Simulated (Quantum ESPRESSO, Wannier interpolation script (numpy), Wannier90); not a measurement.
# Hall response of films of growing thickness, starting from NiPt, part 2 of 3

Aim: see how the sheet conductances change as layers are added, starting from NiPt.

Quantum ESPRESSO and Wannier90; PBE, plane waves, spinors with spin–orbit coupling; Wannier interpolation.

So far. Step 6 (Sums over the zone): On the meshes from coarse to fine the spin Hall component z:xy at 300 K reads 2.118, 2.116 and 2.119 (hbar/e) e²/h. The last step changes it by under 1 %, so at the Fermi energy the sum has settled for this model.

### 7. Self-consistent run, Quantum ESPRESSO

Level of this step: PBE plane-wave DFT on spinors with spin-orbit coupling, PseudoDojo norm-conserving fully relativistic potentials (Quantum ESPRESSO).

The next member (Ni on 2 layers of Pt) is run with the same steps, on meshes that follow the cell.

Starting order: parallel moments, majority spin along (0.00, 0.00, 1.00).

Contents of scf.in:

```
&control
  calculation = 'scf', prefix = 'w', outdir = './tmp', pseudo_dir = './pseudo'
/
&system
  ibrav = 0, nat = 3, ntyp = 2
  ecutwfc = 74
  occupations = 'smearing', smearing = 'fd', degauss = 0.003675
  nbnd = 81
  noncolin = .true., lspinorb = .true.
  starting_magnetization(2) = 0.067, angle1(2) = 0.0000, angle2(2) = 0.0000
/
&electrons
  conv_thr = 1e-09, mixing_beta = 0.4, mixing_mode = 'plain', electron_maxstep = 100
/
CELL_PARAMETERS angstrom
 2.77436746 0.00000000 0.00000000
 -1.38718373 2.40267270 0.00000000
 0.00000000 0.00000000 16.21800000
ATOMIC_SPECIES
 Pt 1.0 Pt.upf
 Ni 1.0 Ni.upf
ATOMIC_POSITIONS crystal
 Pt 0.00000000 0.00000000 0.36994429
 Pt 0.33333333 0.66666667 0.50962005
 Ni 0.66666667 0.33333333 0.63005571
K_POINTS automatic
 7 7 1 0 0 0
```

The run is started by

```sh
$ OMP_NUM_THREADS=1 mpirun -n 8 pw.x -nk 8 -in scf.in > scf.out
```

The program printed:

```text
[excerpt: banner, timings and solver notes left out]
[banner, memory and clock lines left out]
     bravais-lattice index     =            0
     lattice parameter (alat)  =       5.2428  a.u.
     unit-cell volume          =     729.5457 (a.u.)^3
     number of atoms/cell      =            3
     number of atomic types    =            2
     number of electrons       =        54.00
[...]
xc contribution           =    -138.07736796 Ry
     ewald contribution        =     953.11741679 Ry
     total magnetization       =     0.00    -0.00     1.27 Bohr mag/cell
     absolute magnetization    =     1.42 Bohr mag/cell
     convergence has been achieved in  19 iterations
     XML data file, charge density, pseudopotentials, collected wavefunctions
                                        0.00s GPU  (     156 calls)
                                        0.00s GPU  (     156 calls)
[key lines of the parts left out:]
!    total energy              =    -858.65805784 Ry
the Fermi energy is     5.2832 ev
```

The job ended after 98 s (8 MPI ranks of Arm Neoverse V2, shared host).

Numbers from this step:

* Fermi energy: 5.283 eV
* magnetization: 0, 0, 1.27 μB
* absolute magnetization: 1.42 μB

The run ends ferromagnetic, in the typed pattern.

### 8. Wannier90

Wannier90 is run for this member, with no localisation steps.

Contents of w.win:

```
num_wann = 54
num_bands = 239
exclude_bands = 1-24
dis_win_max = 58.23
dis_froz_max = 7.28
dis_num_iter = 100
dis_conv_tol = 1e-7
dis_mix_ratio = 0.8
num_iter = 0
conv_tol = 1e-6
conv_window = 4
num_print_cycles = 50
guiding_centres = true
spinors = true
spn_formatted = true
write_u_matrices = true
begin projections
f=0.000000,0.000000,0.369944:s;p;d
f=0.333333,0.666667,0.509620:s;p;d
f=0.666667,0.333333,0.630056:s;p;d
end projections
begin unit_cell_cart
ang
 2.77436746 0.00000000 0.00000000
 -1.38718373 2.40267270 0.00000000
 0.00000000 0.00000000 16.21800000
end unit_cell_cart
begin atoms_frac
Pt 0.00000000 0.00000000 0.36994429
Pt 0.33333333 0.66666667 0.50962005
Ni 0.66666667 0.33333333 0.63005571
end atoms_frac
mp_grid = 5 5 1
begin kpoints
 0.0000000000 0.0000000000 0.0000000000
 0.0000000000 0.2000000000 0.0000000000
 0.0000000000 0.4000000000 0.0000000000
 ... (the rest of the uniform mesh)
end kpoints
```

The run is started by

```sh
$ OMP_NUM_THREADS=1 mpirun -n 8 wannier90.x w > wannier90.out
```

The program printed:

```text
[excerpt: banners, tables of k-points and intermediate centres left out]
                                    SYSTEM
                                    ------
                              Lattice Vectors (Ang)
                    a_1     2.774367   0.000000   0.000000
                    a_2    -1.387184   2.402673   0.000000
                    a_3     0.000000   0.000000  16.218000
                   Unit Cell Volume:     108.10752  (Ang^3)
                        Reciprocal-Space Vectors (Ang^-1)
                    b_1     2.264727   1.307541  -0.000000
[...]
 All done: wannier90 exiting
```

Hardware: 8 MPI ranks.

Wannier90's subspace iteration was stopped at its cap, which is common practice; the check of the interpolation is the first test of the model.

Read from the output:

| Item | Value |
| --- | --- |
| gauge-invariant spread | 35.16 Å² |
| diagonal spread | 0.02652 Å² |
| off-diagonal spread | 26.14 Å² |
| total spread | 61.33 Å² |

Interpolated by postw90 (geninterp) along a path through the zone, the model misses the run's bands near the Fermi energy by 35 meV r.m.s. (355 meV at most).

### 9. Interpolation on dense meshes

The same sums are made on Wannier90's model.

Contents of berry.in:

```
seed = w
model = wannier90
reduce_mesh = true
fermi_energy = 5.28322
temperature = 300
threads = 8
electrons = 30
moments = 0.000 0.000 0.137  -0.000 0.000 0.294  0.000 -0.000 0.873
meshes = 50 50 1  110 110 1  165 165 1
outer_window = -4.21 58.23
frozen_window = -4.21 7.28
l_leaves_out = 2 5 8  # p shells of the metals
broadening = 0.2
plane = -0.5 -0.5 -0.0  1 0 0  0 1 0
plane_points = 61
node_window = 0.2
node_mesh = 10
```

The run is started by

```sh
$ python berry.py berry.in
```

The program printed:

```text
Wannier interpolation of Berry-phase quantities

 bands 239, functions 54, k-points 25 (5 5 1), neighbours 8
 states in the outer window: 223 to 238; frozen: 30 to 38
 subspace: Omega_I = 35.1628 A^2 [...]; least singular value of the projections 1.33e-01; [...]; share on the trial orbitals 0.9803
 total spread 61.3339 A^2
   n      centre (A)                     spread (A^2)
   1    0.0000    0.0000    6.0078     1.6825
   2    0.0000    0.0000    6.0081     1.6844
   3    0.0000    0.0000    5.7709     1.8090
   4    0.0000    0.0000    5.7665     1.8211
   5    0.0000    0.0210    5.9430     1.6586
   6    0.0000    0.0211    5.9433     1.6603
[...]
sums are averaged over 6 operations of the point group (3 with time reversal)
 Fermi level of the model for 30 electrons at 300 K: 5.2541 eV (-29 meV from the typed one)
 model ready after 6 s

 anomalous Hall conductivity at the Fermi level (S/cm)
   mesh            T = 0: yz          zx          xy    |  T: yz          zx          xy       seconds   points summed
   50   50    1          0.0         0.0       117.0  |         0.0         0.0       135.9       2.3      2500
  110  110    1          0.0         0.0       110.7  |         0.0         0.0       114.4       2.2      2300
  165  165    1          0.0         0.0        61.0  |         0.0         0.0       118.2       4.4      4975
 mesh 50 50 1: spin Hall z:xy x:yz y:zx     877.9      69.4     141.8; orbital     585.3    -673.2     268.2; Nernst   0.000   0.000  -0.844
 mesh 110 110 1: spin Hall z:xy x:yz y:zx     887.7      73.1     148.0; orbital     593.1    -672.6     273.3; Nernst   0.000   0.000  -1.547
 mesh 165 165 1: spin Hall z:xy x:yz y:zx     887.1      72.7     147.6; orbital     592.6    -672.7     273.5; Nernst   0.000   0.000  -1.559
 largest part removed by the averaging on the shifted mesh 50 50 1 (noise of model and mesh): ahc 1, shc 53, ohc 50

 at the Fermi level, T = 300 K: states below 30.001, density of states 5.798 /eV a cell
 anomalous Nernst conductivity yz zx xy (A/(m K)):     0.000     0.000    -1.559
 plasma energies xx yy zz (eV):    3.753    3.753    0.000
 spin moment of the model (muB):    0.000    0.000    1.356
 orbital moment about the atoms (muB):   0.0000   0.0000   0.2120
 spin Hall conductivity ((hbar/e) S/cm); rows current, columns field
   x       124.7        0.0        0.0
             0.0     -124.7       72.7
             0.0     -147.6        0.0
   y         0.0     -124.7      -72.7
          -124.7        0.0        0.0
           147.6        0.0        0.0
   z         0.0      887.1        0.0
          -887.1        0.0        0.0
             0.0        0.0        0.0
 orbital (atom-centred) Hall conductivity ((hbar/e) S/cm); rows current, columns field
   x       341.1        0.0        0.0
             0.0     -341.1     -672.7
             0.0     -273.5        0.0
   y         0.0     -341.1      672.7
          -341.1        0.0        0.0
           273.5        0.0        0.0
   z         0.0      592.6        0.0
          -592.6        0.0        0.0
             0.0        0.0        0.0
 Berry curvature dipole D_ab:   0.0000   0.0184   0.0000  -0.0184   0.0000   0.0000   0.0000   0.0000   0.0000

[...]
curvature map on 61 x 61 points: largest |Omega| x y z (A^2)       35.1       38.1      447.6

 touching points of neighbouring bands within 0.2 eV: 0 found (1 s; the search isn't exhaustive)
    k (fractional)              lower band  E-EF (eV)  Chern number

 done after 23 s
```

The job ended after 24 s (8 threads; peak memory 0.88 GiB).

Counting electrons on the dense mesh moves the Fermi energy by -29 meV from the typed one; the mesh and smearing of the self-consistent run and the miss of the model all enter. All sums of the script use the moved value.

The model follows the run's bands within 1.5 eV of the Fermi energy to 35 meV r.m.s. and 355 meV at worst, inside the 50 and 400 meV that were set as limits.

On the meshes from coarse to fine the Hall conductance at 300 K reads 0.569, 0.479 and 0.495 e²/h. The last step changes it by about 3 %.

On the meshes from coarse to fine the spin Hall component z:xy at 300 K reads 3.675, 3.716 and 3.714 (hbar/e) e²/h. The last step changes it by under 1 %, so at the Fermi energy the sum has settled for this model.

### 10. The state with spin–orbit coupling, Quantum ESPRESSO

The next member (Ni on 4 layers of Pt) is run with the same steps, on meshes that follow the cell.

Starting order: parallel moments, majority spin along (0.00, 0.00, 1.00).

Contents of scf.in:

```
&control
  calculation = 'scf', prefix = 'w', outdir = './tmp', pseudo_dir = './pseudo'
/
&system
  ibrav = 0, nat = 5, ntyp = 2
  ecutwfc = 74
  occupations = 'smearing', smearing = 'fd', degauss = 0.003675
  nbnd = 133
  noncolin = .true., lspinorb = .true.
  starting_magnetization(2) = 0.067, angle1(2) = 0.0000, angle2(2) = 0.0000
/
&electrons
  conv_thr = 1e-09, mixing_beta = 0.4, mixing_mode = 'plain', electron_maxstep = 100
/
CELL_PARAMETERS angstrom
 2.77436746 0.00000000 0.00000000
 -1.38718373 2.40267270 0.00000000
 0.00000000 0.00000000 20.74900000
ATOMIC_SPECIES
 Pt 1.0 Pt.upf
 Ni 1.0 Ni.upf
ATOMIC_POSITIONS crystal
 Pt 0.00000000 0.00000000 0.28917032
 Pt 0.33333333 0.66666667 0.39834481
 Pt 0.66666667 0.33333333 0.50751930
 Pt 0.00000000 0.00000000 0.61669380
 Ni 0.33333333 0.66666667 0.71082968
K_POINTS automatic
 7 7 1 0 0 0
```

The run is started by

```sh
$ OMP_NUM_THREADS=1 mpirun -n 8 pw.x -nk 8 -in scf.in > scf.out
```

The program printed:

```text
[excerpt: banner, timings and solver notes left out]
[banner, memory and clock lines left out]
     bravais-lattice index     =            0
     lattice parameter (alat)  =       5.2428  a.u.
     unit-cell volume          =     933.3668 (a.u.)^3
     number of atoms/cell      =            5
     number of atomic types    =            2
     number of electrons       =        90.00
[...]
xc contribution           =    -233.50320006 Ry
     ewald contribution        =    2207.26208183 Ry
     total magnetization       =    -0.00     0.00     1.03 Bohr mag/cell
     absolute magnetization    =     1.31 Bohr mag/cell
     convergence has been achieved in  70 iterations
     XML data file, charge density, pseudopotentials, collected wavefunctions
                                        0.00s GPU  (     636 calls)
                                        0.00s GPU  (     636 calls)
[key lines of the parts left out:]
!    total energy              =   -1381.91272082 Ry
the Fermi energy is     9.2857 ev
```

The job ended after 17 min (8 MPI ranks; 2.3 h of CPU time).

This step gave:

```
Fermi energy           : 9.286 eV
magnetization          : 0, 0, 1.03 μB
absolute magnetization : 1.31 μB
```

The run ends ferromagnetic, in the typed pattern.

### 11. Wannier90

Wannier90 is run for this member, with no localisation steps.

Contents of w.win:

```
num_wann = 90
num_bands = 398
exclude_bands = 1-40
dis_win_max = 71.72
dis_froz_max = 11.29
dis_num_iter = 100
dis_conv_tol = 1e-7
dis_mix_ratio = 0.8
num_iter = 0
conv_tol = 1e-6
conv_window = 4
num_print_cycles = 50
guiding_centres = true
spinors = true
spn_formatted = true
write_u_matrices = true
begin projections
f=0.000000,0.000000,0.289170:s;p;d
f=0.333333,0.666667,0.398345:s;p;d
f=0.666667,0.333333,0.507519:s;p;d
f=0.000000,0.000000,0.616694:s;p;d
f=0.333333,0.666667,0.710830:s;p;d
end projections
begin unit_cell_cart
ang
 2.77436746 0.00000000 0.00000000
 -1.38718373 2.40267270 0.00000000
 0.00000000 0.00000000 20.74900000
end unit_cell_cart
begin atoms_frac
Pt 0.00000000 0.00000000 0.28917032
Pt 0.33333333 0.66666667 0.39834481
Pt 0.66666667 0.33333333 0.50751930
Pt 0.00000000 0.00000000 0.61669380
Ni 0.33333333 0.66666667 0.71082968
end atoms_frac
mp_grid = 5 5 1
begin kpoints
 0.0000000000 0.0000000000 0.0000000000
 0.0000000000 0.2000000000 0.0000000000
 0.0000000000 0.4000000000 0.0000000000
 ... (the rest of the uniform mesh)
end kpoints
```

The run is started by

```sh
$ OMP_NUM_THREADS=1 mpirun -n 8 wannier90.x w > wannier90.out
```

The program printed:

```text
[excerpt: banners, tables of k-points and intermediate centres left out]
                                    SYSTEM
                                    ------
                              Lattice Vectors (Ang)
                    a_1     2.774367   0.000000   0.000000
                    a_2    -1.387184   2.402673   0.000000
                    a_3     0.000000   0.000000  20.749000
                   Unit Cell Volume:     138.31070  (Ang^3)
                        Reciprocal-Space Vectors (Ang^-1)
                    b_1     2.264727   1.307541  -0.000000
[...]
 All done: wannier90 exiting
```

Hardware: 8 MPI ranks.

Wannier90's subspace iteration was stopped at its cap, which is common practice; the check of the interpolation is the first test of the model.

Read from the output:

| Item | Value |
| --- | --- |
| gauge-invariant spread | 57.30 Å² |
| diagonal spread | 0.02549 Å² |
| off-diagonal spread | 42.70 Å² |
| total spread | 100.0 Å² |

Interpolated by postw90 (geninterp) along a path through the zone, the model misses the run's bands near the Fermi energy by 35 meV r.m.s. (446 meV at most).

[end of part 2 of 3]

[Logs and program files are shortened in this print: banners, set-up blocks, solver, clock and traceback lines can be left out without a mark of their own.]

[Logs are printed without paths, hosts, clocks, repeated set-up lines and the standing remarks that a program may print on its own settings, such as how far it seeks lower states.]

[Hosts, paths, dates, database ids (printed as entryN), source tags and the programs' standing remarks are cut or masked in the printed files.]

[Where a cell is said to come from a database of computed structures, the database is the Materials Project.]

[Lattice constants of own cells that a recipe calls measured were typed without a cited source.]

[This study's Quantum ESPRESSO runs used version 7.5.]
